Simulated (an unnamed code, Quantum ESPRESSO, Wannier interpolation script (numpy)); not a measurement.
**free-standing square Re monolayer, spacing 2.603 A: anomalous Hall and Nernst conductivities from Wannier functions**

How large a transverse current does the Berry curvature of free-standing square Re monolayer, spacing 2.603 A drive, and how does it follow the filling?

Method: PBEsol, plane waves, spinors with spin–orbit coupling; Wannier interpolation on the unnamed code's states.

This is a report of a sequence of runs, with most program output left out.

### 1. The starting structure

The cell holds 1 atom: 1 Re. Its edges and angles: a = 2.603 Å, b = 2.603 Å, c = 14.000 Å, α = 90.0°, β = 90.0°, γ = 90.0°. model lattice. Vacuum lies along c.

 

### 2. Self-consistent run

Anomalous and spin Hall currents need spin–orbit coupling here, so the states are spinors from the start. The run fixes the density and the energy scale for the windows of the Wannier step. With the coupling on, the direction of the moments lowers the symmetry and decides which components may be finite. A path through the zone is solved too, as a test for the model.

Starting order: parallel moments, majority spin along (0.00, 0.00, 1.00).

File input.yaml:

```yaml
crystal:
  lattice:
    - [2.603, 0.0, 0.0]
    - [0.0, 2.603, 0.0]
    - [0.0, 0.0, 14.0]
  atoms:
    - { symbol: Re, position: [0.0, 0.0, 0.5], spin: 1.0, spin_axis: [0.0, 0.0, 1.0] }
kpoints:
  mp_grid: { grid: [8, 8, 1] }
  band_path:
    path: [[0.0, 0.0, 0.0], [0.0, 0.5, 0.0], [0.5, 0.5, 0.0], [0.0, 0.0, 0.0]]
    npoints: 15
scf:
  occupations: { method: fermi_dirac, width: 0.05 }
  n_extra_bands: 13
  max_iter: 120
hamiltonian:
  xc: pbesol
  pseudopotentials: { kind: nc_fr }
magnetization:
  noncollinear: true
  spin_orbit: true
basis:
  ecutwfc: 780.0
output:
  write_bands: true
  eigenvalues: true
checkpoint:
  write: ck
```

Run with:

```
$ dft run input.yaml --threads 2 --pin off --max-ram 6144MiB --backend cpu --events-out ev --progress --plain --runs-dir out
```

Run time: 30 s. Hardware: 2 threads of Arm Neoverse V2, shared host; peak memory 0.6 GiB.

This step gave:

| Item | Value |
| --- | --- |
| Fermi energy | -0.9730 eV |
| magnetization | 0.4120 μB |

Spin moment about the atom, smooth weight 0.5 Å wide by atom:

```csv
atom,x (μB),y (μB),z (μB),size
Re1,0.000,0.000,0.248,0.248
```

The run ends ferromagnetic, in the typed pattern.

The cutoff lies under the one recommended for these potentials, to save time; total energies need not be converged at it.

### 3. Wannier functions

The dense sums are done on a tight-binding model made from this coarse mesh. The frozen window covers the Fermi energy, where the model has to be best; the outer window reaches high to give the trial orbitals states to project on.

Trial orbitals: Re 6s, Re 6p and Re 5d (18 spinor functions). The windows are counted from the Fermi energy of the run before: outer to 38.0 eV above it, frozen to 3.0 eV.

input.yaml, the sections that differ from step 2:

```yaml
kpoints:
  mp_grid: { grid: [8, 8, 1] }
checkpoint:
  read: ck
  post_process_only: true
output:
  wannier:
    kmesh: [5, 5, 1]
    projections:
      - { species: Re, l: s, shell: 6 }
      - { species: Re, l: p, shell: 6 }
      - { species: Re, l: d, shell: 5 }
    seedname: w
    disentanglement:
      window: [-7.62, 37.03]
      frozen_window: [-7.62, 2.03]
      conv_tol: 1.0e-07
      mix: 1.0
    minimise: true
    conv_tol: 1.0e-05
    max_iter: 1500
    write_tb: true
    ahc: { kmesh: [20, 20, 1], sigma_tolerance_s_per_cm: 10.0 }
# crystal, scf, hamiltonian, magnetization, basis: as in step 2
```

Elapsed: 89 s, on 2 threads; peak memory 0.82 GiB; 2.9 min of CPU time.

This step gave:

- gauge-invariant spread: 17.74 Å²
- total spread: 21.63 Å²
- line searches of the spread: 44
- subspace iterations: 387
- mean miss of frozen states between mesh points: 0.02014 eV

w.ahc.toml

```text
mesh = [20, 20, 1]
sigma_tolerance_s_per_cm = 10.0
# the errors of sigma are of its sum over the zone: they say nothing of the Wannier model that is summed
dis_n_iter = 387
dis_converged = true
minimise_n_iter = 44
minimise_converged = true
minimise_end = "settled"
b_vectors_match_mmn = true
fermi_source = "both-meshes"

[[fermi]]
fermi_ev = -0.9436
sigma_source = "wannier-interpolation"
sigma_s_per_cm = [-0.0003, -0.0081, -28.8911]

[fermi.scan]
fermi_ev = -0.9436
bz_sum = "stratified"
sigma_s_per_cm = [-0.0003, -0.0081, -28.8911]
sigma_error_s_per_cm = [0.0047, 0.0079, 3.4027]
stratified_sigma_s_per_cm = [-0.0003, -0.0081, -28.8911]
stratified_standard_error_s_per_cm = [0.0047, 0.0079, 3.4027]
near_crossing_error_s_per_cm = 4.3354
filled_states_min_max = [5, 8]
cells_refined = 0

[fermi.scan.terms_ang2]
omega_bar = [0.0000, -0.0000, 0.0020]
d_a = [-0.0000, 0.0000, -0.0015]
d_d = [0.0000, 0.0000, 0.1120]
```

### 4. Berry-phase sums

Now the model is summed over the zone. Several meshes show the convergence; the finer ones use the symmetry of the state to skip equivalent points.

A script picks the subspace from the projections, lowers the spread by a short descent, and takes spin and orbital operators from the orthonormalised projections. Pairs of states closer than 0.02 eV are damped in the spin and orbital sums (the key broadening serves the optics alone). Meshes are rounded to multiples of the Wannier mesh, and the results are averaged over the point group, which imposes its zeros and equalities. The tops of the windows are set anew from the energies on the Wannier mesh. The key l_leaves_out drops the listed p shells from the orbital operator. The cell holds 14.0 Å along the normal, vacuum included. Logs give S/cm of that cell; tables and results give the sheet's conductance, and components with a current or field along the normal have no meaning. The axis is that of the majority spin, which the programs print as a positive magnetization.

File berry.in:

```
seed = w
model = projections
fermi_energy = -0.97300
temperature = 200
threads = 2
electrons = 7
moments = 0.000 -0.000 0.248
meshes = 65 65 1  135 135 1  200 200 1
reduce_mesh = true
outer_window = -7.62 36.76
frozen_window = -7.62 2.03
subspace_iterations = 15
spread_steps = 150
start = atomic
l_leaves_out = 2  # p shells of the metals
broadening = 0.1
plane = -0.5 -0.5 -0.0  1 0 0  0 1 0
plane_points = 61
node_window = 0.2
node_mesh = 14
tight_binding_limit = true
bands_file = bands.tsv
path = 0 0 0  0 0.5 0  0.5 0.5 0  0 0 0
check_window = 1.5
```

Run with:

```
$ python berry.py berry.in
```

Wall time 7 s (2 threads); peak memory 0.21 GiB; 10 s of CPU time.

Counting electrons on the dense mesh moves the Fermi energy by +95 meV from the typed one; the mesh and smearing of the self-consistent run and the miss of the model all enter. All sums of the script use the moved value.

The model follows the run's bands within 1.5 eV of the Fermi energy to 30 meV r.m.s. and 127 meV at worst, inside the 50 and 400 meV that were set as limits.

Wannier model against the run's bands. The electronic bands at the labelled points (eV, zero at the Fermi level of the self-consistent run; # counts the bands kept):

| point | #3 | #4 | #5 | #6 | #7 | #8 | #9 | #10 |
| --- | --- | --- | --- | --- | --- | --- | --- | --- |
| Γ | -4.19 | -4.09 | -1.88 | -1.42 | 0.82 | 1.06 | 1.92 | 2.17 |
| 0.47 of the way | -2.42 | -2.31 | -1.36 | -1.33 | -0.85 | -0.58 | 2.17 | 2.18 |
| X | -3.01 | -2.79 | -0.15 | 0.38 | 0.70 | 0.81 | 1.54 | 1.62 |
| 0.53 of the way | -2.31 | -2.09 | -0.30 | -0.20 | 0.23 | 0.24 | 0.64 | 1.13 |
| M | -1.86 | -1.64 | -1.53 | -1.28 | 1.12 | 1.68 | 6.54 | 6.66 |
| 0.53 of the way | -1.37 | -1.34 | -1.25 | -1.15 | -0.52 | -0.18 | 0.38 | 0.52 |
| Γ | -4.19 | -4.09 | -1.88 | -1.42 | 0.82 | 1.06 | 1.92 | 2.17 |

The same for DFT:

```
point     #3     #4     #5     #6    #7    #8    #9   #10
    Γ  -4.19  -4.09  -1.88  -1.42  0.82  1.06  1.92  2.17
    X  -2.96  -2.74  -0.14   0.39  0.70  0.82  1.64  1.71
    M  -1.86  -1.62  -1.49  -1.24  1.14  1.70  6.47  6.55
    Γ  -4.19  -4.09  -1.88  -1.42  0.82  1.06  1.92  2.17
```

On the meshes from coarse to fine the Hall conductance at 200 K reads 0.008, -0.008 and -0.005 e²/h. The value is small, and the last step changes it by about 0.003.

On the meshes from coarse to fine the spin Hall component z:xy at 200 K reads 0.493, 0.491 and 0.493 (hbar/e) e²/h. The last step changes it by under 1 %, so at the Fermi energy the sum has settled for this model.

T = 200 K, mesh [200, 200, 1]. Table of anomalous Hall conductivity, xy by shift of the Fermi energy, zero at the neutral filling:

```csv
shift of the Fermi energy (eV),"anomalous Hall conductivity, xy (e²/h)"
-1.50,-0.074
-1.35,0.362
-1.20,0.279
-1.05,-0.208
-0.95,-0.231
-0.80,-0.38
-0.65,-0.374
-0.50,0.112
-0.35,0.308
-0.20,-0.749
-0.05,-0.034
0.00,-0.005
0.05,0.121
0.20,0.68
0.35,0.516
0.50,-0.309
0.65,-0.502
0.80,-0.784
0.95,-0.104
1.05,0.54
1.20,0.153
1.35,0.099
1.50,0.215
```

T = 200 K, mesh [200, 200, 1]. The spin Hall conductivity, z:xy by shift of the Fermi energy, zero at the neutral filling:

| shift of the Fermi energy (eV) | spin Hall conductivity, z:xy ((hbar/e) e²/h) |
| --- | --- |
| -1.50 | -2.03 |
| -1.35 | -1.76 |
| -1.20 | -0.662 |
| -1.05 | -0.111 |
| -0.95 | 0.01 |
| -0.80 | 0.086 |
| -0.65 | 0.07 |
| -0.50 | 0.339 |
| -0.35 | 0.721 |
| -0.20 | 1.22 |
| -0.05 | 0.559 |
| 0.00 | 0.493 |
| 0.05 | 0.428 |
| 0.20 | 0.216 |
| 0.35 | 0.331 |
| 0.50 | 0.299 |
| 0.65 | 0.682 |
| 0.80 | 1.31 |
| 0.95 | 1.50 |
| 1.05 | 1.11 |
| 1.20 | 0.352 |
| 1.35 | 0.017 |
| 1.50 | -0.133 |

Sign(Ω) log10(1 + |Ω|/Å²), Ω along z of the filled states over k along [1.0, 0.0, 0.0] and k along [0.0, 1.0, 0.0].

Ten even steps from '_' (-0.90) to '@' (0.94), each cell a mean:
```
============++@@========--##****##--========@@++============
============++%%----======++++++++======----%%++============
==============--..--==++++========++++==--..--==============
==========--::__::--==++++++++++++++++==--::__::--==========
======--::....__%%%%**++++++++++++++++**%%%%__....::--======
%%%%**==..__::##@@##++++++========++++++##@@##::__..==**%%%%
====::..::##@@@@%%##++++============++++##%%@@@@##::..::====
==========++******++++++============++++++******++==========
======++++++++++++++++++============++++++++++++++++++======
++++==++++++==============++++++++==============++++++==++++
****++--==++++============++====++============++++==--++****
****++--==++++============++====++============++++==--++****
++++==++++++==============++++++++==============++++++==++++
======++++++++++++++++++============++++++++++++++++++======
==========++******++++++============++++++******++==========
====::..::##@@@@%%##++++============++++##%%@@@@##::..::====
%%%%**==..__::##@@##++++++========++++++##@@##::__..==**%%%%
======--::....__%%%%**++++++++++++++++**%%%%__....::--======
==========--::__::--==++++++++++++++++==--::__::--==========
==============--..--==++++========++++==--..--==============
============++%%----======++++++++======----%%++============
============++@@========--##****##--========@@++============
```
Columns: k along [1.0, 0.0, 0.0] from -0.5 to 0.5; rows upwards: k along [0.0, 1.0, 0.0] from -0.5 to 0.5.

### 5. The same on the program's own minimised functions

The Hall conductivity doesn't hang on the choice of functions if both span the same states, so a second set is a check.

File berry.in:

```
seed = w
model = tb_file
fermi_energy = -0.97300
temperature = 200
threads = 2
electrons = 7
moments = 0.000 -0.000 0.248
meshes = 65 65 1  135 135 1
all_quantities = false
reduce_mesh = true
bands_file = bands.tsv
path = 0 0 0  0 0.5 0  0.5 0.5 0  0 0 0
check_window = 1.5
```

Run with:

```
$ python berry.py berry.in
```

It took 1.2 s on 2 threads; peak memory 0.08 GiB; 2 s of CPU time.

Numbers from this step:

```yaml
miss_along_the_path_near_the_fermi_energy_r_m_s: 0.02221 eV
total_spread: 21.63 Å²
```

On the same mesh the Hall value goes from -0.00815 to 0.0771 e²/h, so this choice matters. The Nernst value goes from -0.25 to -0.68 nA/K.

### 6. Another try

This run tests a mistake that is easy to make.

File berry.in:

```
seed = w
model = projections
fermi_energy = -0.97300
temperature = 200
threads = 2
electrons = 7
moments = 0.000 -0.000 0.248
meshes = 65 65 1  135 135 1
reduce_mesh = true
subspace_iterations = 15
spread_steps = 150
start = atomic
l_leaves_out = 2  # p shells of the metals
broadening = 0.1
outer_window = -7.62 0.03
frozen_window = -7.62 -0.97
bands_file = bands.tsv
path = 0 0 0  0 0.5 0  0.5 0.5 0  0 0 0
check_window = 1.5
```

Run with:

```
$ python berry.py berry.in
```

Wall time 0.84 s (2 threads); peak memory 0.2 GiB.

The run ended with an error.

The program's message: “Error: fewer states in the outer window than functions at some k-point”

The change that led to it: outer_window = "-7.62 0.03" and frozen_window = "-7.62 -0.97".

The subspace is picked from the outer window, which must hold at least as many states as functions at every k-point. Its top has to go up.

### 7. Another try

Changes to input.yaml since step 3:

```diff
@@ -34,3 +34,3 @@
       window: [-7.62, 37.03]
-      frozen_window: [-7.62, 2.03]
+      frozen_window: [-7.62, 36.03]
       conv_tol: 1.0e-07
@@ -41,2 +41,2 @@
     write_tb: true
-    ahc: { kmesh: [20, 20, 1], sigma_tolerance_s_per_cm: 10.0 }
+    ahc: { kmesh: [20, 20, 1], sigma_tolerance_s_per_cm: 50.0 }
```

Run with:

```
$ dft run input.yaml --threads 2 --pin off --max-ram 6144MiB --backend cpu --events-out ev --progress --plain --runs-dir out
```

It took 83 s on 2 threads; peak memory 0.82 GiB.

The run ended with an error.

The program's message: “Error: <dir> frozen window holds 104 > num_wann = 18 bands at ik = 0 (ik counts from 0, the k-points of the .win, .mmn and .eig files from 1)”

The fault put into the input: frozen window far too high.

Every frozen state needs a function of its own; a window this high holds far more states than there are functions. It has to end a few eV above the Fermi energy.

### 8. What came out

* state: ferromagnetic
* anomalous Hall conductivity at 200 K, σ_xy: -0.005 e²/h
* anomalous Nernst conductivity at 200 K: -0.29 nA/K, in doubt
* spin Hall conductivity z:xy (spin:current,field) at 200 K: 0.493 (hbar/e) e²/h
* Wannier functions: 18, miss along the path 30 meV r.m.s. near the Fermi energy

At 200 K the intrinsic Hall conductivity of the sheet is -0.005 e²/h (in doubt, see below). The spin Hall conductivity z:xy is 0.493 (hbar/e) e²/h. Within ±1.0 eV this spin Hall component is largest in size, about 1.5, with the Fermi energy shifted by 0.90 eV; away from zero shift the mesh wasn't checked. In doubt: the Hall value (on a common mesh another Wannier model of this state gives 0.0771 against -0.00815 for one component) and the Nernst value (on a common mesh another Wannier model of this state gives -0.68 against -0.253 for one component). A shift of the Fermi energy by ±0.1 eV moves the largest component between -0.044 and 0.288 e²/h, so doping, disorder or another functional can change it much. The curve is so steep there that the model's miss of 30 meV alone stands for about 0.047 e²/h. The curvature on the map reaches about 22 Å². In the results only the spin Hall component with the spin along the moments is given; where spin–orbit splittings are small, it also hangs on the damping of close pairs (0.02 eV here). Only the intrinsic part is computed; wherever there are carriers, scattering adds side-jump and skew parts of either sign. The typed magnetic state was kept; it was not shown to be the lowest, and a real sample may order otherwise. The atoms were not relaxed.

[Logs and program files are shortened in this print: banners, set-up blocks, solver, clock and traceback lines can be left out without a mark of their own.]

[Logs are printed without paths, hosts, clocks, repeated set-up lines and the standing remarks that a program may print on its own settings, such as how far it seeks lower states.]

[Hosts, paths, dates, database ids (printed as entryN), source tags and the programs' standing remarks are cut or masked in the printed files.]

[Where a cell is said to come from a database of computed structures, the database is the Materials Project.]

[Lattice constants of own cells that a recipe calls measured were typed without a cited source.]

[This study's Quantum ESPRESSO runs used version 7.5.]
